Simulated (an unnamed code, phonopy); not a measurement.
# AgSb2 (hypothetical): energy less the reference against volume, fitted and tested on a withheld row

System: AgSb2 (hypothetical), 2 Sb and 1 Ag in the cell, space group Fm-3m. From the study “AgSb2 (hypothetical, Fm-3m): a volume series of phonon spectra”.

Method: DFT PBE, scalar-relativistic, plane waves, PAW (unnamed code). Settings shared by all rows: cutoff 420 eV. The q-mesh is coarse, and the expansion can converge slowly with it.

The table, with one value held back:

```csv
volume (Å³/atom),energy less the reference (meV/atom)
26.362,?
26.77,1.20
27.178,0.00
27.585,1.14
27.993,4.43
28.537,11.83
```

Q: What energy less the reference should the row at volume = 26.362 Å³/atom hold? Fit a suitable law to the other rows.

**Law.** Energy against volume follows the Birch–Murnaghan form, which is a polynomial in the Eulerian strain: second order (which fixes B′ at 4), a parabola in t = (V/27.585)^(−2/3) − 1. In symbols, E = c0 + c1 t + c2 t², with energy less the reference in meV/atom.

**Fit.** Least squares on 5 rows gives c0 = 1.1432, c1 = -225.623 and c2 = 11290.6.

```csv
volume (Å³/atom),t,computed,fit,computed − fit
26.77,0.020195,1.20,1.191,0.009
27.178,0.0099588,0.00,0.016,-0.016
27.585,0,1.14,1.143,-0.003
27.993,-0.0097405,4.43,4.412,0.018
28.537,-0.022366,11.83,11.837,-0.007
```

The slope vanishes at t = 0.009992, so the minimum lies at V = 27.585 × (1 + t)^(−3/2) = 27.18 Å³/atom. There B = V d²E/dV² = (4/9)(1 + t)² (d²E/dt²) / V = 60.4 GPa.

**Prediction.** At volume = 26.362 Å³/atom, t = 0.030694, so the law predicts 4.855 meV/atom. The computed value is 4.96 meV/atom, 0.105 above the prediction. The row lies beyond the fitted rows, so this is an extrapolation. The miss is 8.8 times the rms residual of the fit, 0.012.

Measured cost of this study's runs, whether or not they are used above (unnamed code, PBE, AgSb2, 3 atoms, cutoff 420 eV), all on 4 threads of Arm Neoverse V2, shared host:

| run | k-mesh | q-mesh | runs | wall time |
| --- | --- | --- | --- | --- |
| SCF | 6×6×6 | – | 1 | 1.1 s |
| cell relaxation | 12×12×12 | – | 2 | 5.4 to 11 s each |
| DFPT phonons | 12×12×12 | 2×2×2 | 6 | 2.4 to 2.5 min each |
| SCF | 12×12×12 | – | 5 | 2 to 2.5 s each |

[Logs are printed without paths, hosts, clocks, repeated set-up lines and the standing remarks that a program may print on its own settings, such as how far it seeks lower states.]

[Hosts, paths, dates, database ids (printed as entryN), source tags and the programs' standing remarks are cut or masked in the printed files.]

[A step with changed settings may run another functional than the one named; its input shows which.]
